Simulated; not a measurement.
# What TiSeS monolayer, Janus distorts into, part 3 of 3

Which phase does TiSeS monolayer, Janus fall into along its unstable mode, and how much energy does it gain?

DFT LDA, scalar-relativistic, plane waves, PAW.

So far. Step 5 (Energy along the mode, all amplitudes (two of the runs …): The lowest of the steps tried is at 0.04 Å, 0.106 meV/atom below the parent; the bottom of the well need not coincide with a step. Step 7 (The new phase in its own primitive cell): The largest force component left is 0.27 meV/Å, within the tolerances set.

## 8. Modes of the new phase, k-mesh 10×6×1

A relaxed structure may still be a saddle point, so its zone-centre modes are computed. No field response is asked, since the mesh shows no gap.

input.yaml reads:

```yaml
crystal:
  lattice:
    - [3.3706211339, 0.0, 0.0]
    - [-1.0e-10, 5.8579254183, 0.0]
    - [0.0, 0.0, 30.0]
  atoms:
    - { symbol: Ti, position: [0.0083252381, 0.0003157345, 0.3352952364] }
    - { symbol: Ti, position: [0.4916747619, 0.5003157345, 0.3352952364] }
    - { symbol: S, position: [0.0010697697, 0.332561493, 0.3798754071] }
    - { symbol: S, position: [0.4989302303, 0.832561493, 0.3798754071] }
    - { symbol: Se, position: [0.4955018566, 0.1671227724, 0.2814960233] }
    - { symbol: Se, position: [0.0044981434, 0.6671227724, 0.2814960233] }
  periodic: [true, true, false]
kpoints:
  mp_grid: { grid: [10, 6, 1] }
hamiltonian:
  xc: lda
scf:
  occupations: { method: methfessel_paxton, width: 0.15 }
output:
  eigenvalues: true
phonons:
  method: dfpt
```

On the command line:

```
dft run input.yaml --threads 8 --pin off --max-ram 14336MiB --backend cpu --events-out ev --progress --plain --runs-dir out
```

Numbers of over 12 decimals in the logs are rounded to 6 here.

Log:

```text
[...]
Crystal: 6 atoms, lattice volume = 592.345 Å³
Basis set: ecut = 420 eV, 11629 PW (Γ), exchange–correlation on 48×80×432 points (8 copies of the dense FFT grid, shifted against one another)
Bands: 41, of which v1, the nominal top of the filled ones, is band 34 counted from 1 (33 counted from 0)
Symmetry: 2 space group operations
k-points: 32 of 60 (irreducible under 1 space group operation, time reversal used)
[...]
SCF iter   1: F=—  HF=-17413.517120 eV  |F-HF|=—  |Δ(HF+E_count)|=         —  Δρ=3.94e-3  dr2=6.08e-1  ethr=1.77e-3  ⟨swp⟩=10.0  Hψ=6954  notcnv=0
[...]
SCF iter  12: F=-17413.462338 eV  HF=-17413.462338 eV  |F-HF|=9.82e-11  |Δ(HF+E_count)|=   1.16e-9  S|Δr|=    0.00e0  Δρ=1.30e-8  dr2=9.28e-13  ethr=1.00e-12  ⟨swp⟩=18.8  Hψ=8816  notcnv=0
SCF 1 converged in 12 iterations: F = -17413.462338 eV  dr2 = 9.28e-13
[...]
DFPT response loops at Γ: preconditioner auto → none (partly filled bands, converged f_vac=0.774); β = 0.50; Broyden in place of MSR1
SCF converged after 12 iterations
[...]
Free energy (F): -17413.462338 eV
[...]
Internal energy: -17413.464352 eV  (E = F + TS)
E sigma→0 (E₀):  -17413.462841 eV
Entropy (-TS):   0.002014 eV (0.336 meV/atom)
Fermi energy:    -5.629433 eV
[...]
--- Band table (eV; the first three rows and the last of 32) ---
  k-point 0: bands = [... 30 lower, -7.3213, -6.6177, -5.6978, -5.1408, -5.1361, -5.0366, -4.9757, -4.6231, ... 3 higher]
  k-point 1: bands = [... 30 lower, -7.0770, -6.6192, -5.9838, -5.7349, -5.5382, -4.9317, -4.5213, -4.3432, ... 3 higher]
  k-point 2: bands = [... 30 lower, -7.2080, -6.7383, -6.5886, -6.1406, -5.4951, -5.0607, -4.1440, -4.1083, ... 3 higher]
  k-point 31: bands = [... 30 lower, -7.6327, -7.6327, -6.6483, -6.6483, -5.6632, -5.6632, -4.0156, -4.0156, ... 3 higher]
--- Phonons (Γ-DFPT): 9 representative perturbations + reference, on 32 of 60 k-points (Σ response iterations 42) ---
  k mesh reduced under 1 symmetry operation, with k and −k counted as one. Each operation leaves every solved perturbation unchanged. A smaller set is not used because it would not reduce the number of displacements times k-points to solve
  ASR residual: 1.978e-5 → 0.000e0 eV/Å²; symmetrization residual: 9.152e-6 eV/Å²
  ASR residual per site (eV/Å²): 8.13e-6 8.13e-6 1.63e-5 1.63e-5 1.98e-5 1.98e-5
  Γ frequencies (cm⁻¹): 0.00 0.00 0.00 85.55 102.98 132.98 142.27 145.19 168.68 210.37 230.38 231.45 250.84 252.54 255.28 318.21 368.38 378.41
  non-analytic LO–TO correction: not included (Born effective charges unavailable; polar crystals: no LO–TO splitting at Γ)
```

The job ended after 2.2 min (8 threads of Arm Neoverse V2, shared host; peak memory 3.5 GiB; 17 min of CPU time).

This step gave:

```yaml
sum_rule_residual_before_enforcement: 1.98e-5 eV/Å²
point_group: m
highest_optical_mode_at_the_zone_centre_no_lo_to_term: 378.4 cm⁻¹
lowest_optical_zone_centre_mode: 85.55 cm⁻¹
```

Patterns of degenerate modes are one choice out of their space. Modes at Γ, with each element's share of the kinetic energy:

```tsv
mode	frequency (cm⁻¹)	symmetry	Ti %	S %	Se %
1	0.0	acoustic	30	20	50
2	0.0	acoustic	30	20	50
3	0.0	acoustic	30	20	50
4	85.5	A'	60	1	39
5	103.0	A''	44	10	45
6	133.0	A'	39	4	57
7	142.3	A''	41	9	50
8	145.2	A'	42	9	49
9	168.7	A''	10	3	88
10	210.4	A''	44	15	41
11	230.4	A'	3	93	4
12	231.4	A''	17	62	21
13	250.8	A'	16	37	47
14	252.5	A''	34	63	3
15	255.3	A'	26	72	2
16	318.2	A''	11	88	1
17	368.4	A''	68	31	1
18	378.4	A'	54	43	3
```

Displacements in mode 4 (85.5 cm⁻¹), the largest set to 1:
```
Ti1  1.00 -0.01  0.01
Ti2 -1.00 -0.01  0.01
S3   0.05 -0.11  0.09
S4  -0.05 -0.11  0.09
Se5 -0.63  0.05 -0.04
Se6  0.63  0.05 -0.04
```

Displacements in mode 16 (318.2 cm⁻¹), the largest set to 1:
```
Ti1 -0.05 -0.13 -0.26
Ti2 -0.05  0.13  0.26
S3   0.08  1.00  0.02
S4   0.08 -1.00 -0.02
Se5 -0.01  0.03 -0.06
Se6 -0.01 -0.03  0.06
```

Before it was imposed, the acoustic sum rule was missed by 2.0e-5 eV/Å². Small misses are needed for a sound result but don't prove that mesh and cutoff are converged. The lowest optical mode is real, 85.5 cm⁻¹.

## 9. The phases reached

The phases reached along the modes that were followed are set side by side.

Energies are those of the first relaxation, on the mesh of the frozen mode; space group, volume and gap are those of the last relaxation. Phases, by row:

```tsv
mode frozen in	space group	energy from parent (meV/atom)	volume (Å³/atom)	gap on mesh (eV)	lowest zone-centre optical mode (cm⁻¹)	largest shift (Å)
parent	P3m1	0	98.47	0	–	–
q = (0, -0.5, 0), 65i cm⁻¹	Pc	-0.26	98.72	0	85.5	0.028
```

## 10. Outcome

| Property | Result |
| --- | --- |
| unstable mode of the parent | q = (0, -0.5, 0), 65i cm⁻¹ |
| depth at the lowest point sampled | 0.106 meV/atom |
| largest atomic shift at that point | 0.04 Å |
| space group reached (within 0.01 Å) | Pc |
| energy gained over the parent (first relaxation, on the mesh of the frozen mode) | 0.259 meV/atom |
| area per atom, phase reached | 3.29 Å² |
| lowest optical zone-centre mode, phase reached | 85.5 cm⁻¹ |
| highest optical mode at the zone centre (no LO-TO term), phase reached | 378 cm⁻¹ |

Along this mode the structure falls into Pc, 0.259 meV/atom below the parent. At the parent's cell the well is 0.106 meV/atom deep on the steps tried, with its lowest point at a shift of 0.04 Å. Relaxing atoms and cell changes the gain by +0.15 meV/atom against the lowest step (energies at zero smearing). The new phase has no imaginary mode at the zone centre of its cell; other wavevectors were not checked. How so shallow a well moves with the k mesh was not tested. Each path keeps the symmetry of its pattern, so a lower phase may lie along a pattern not tried. With no gap, or one that is small against the smearing, the frequencies hang on the k mesh and the smearing, most of all near Kohn anomalies. In a sheet or slab the interpolated bending branch near Γ is rough, since the rotational sum rule isn't imposed. A semilocal functional can close a gap that the real compound would have, so the metallic treatment may be an artefact of the level. A phonon run warned that its eigensolver left some bands unconverged in a pass. The starting cell was built on a prototype and not taken from a measurement.

[Logs are printed without paths, hosts, clocks, repeated set-up lines and the standing remarks that a program may print on its own settings, such as how far it seeks lower states.]

[Hosts, paths, dates, database ids (printed as entryN), source tags and the programs' standing remarks are cut or masked in the printed files.]
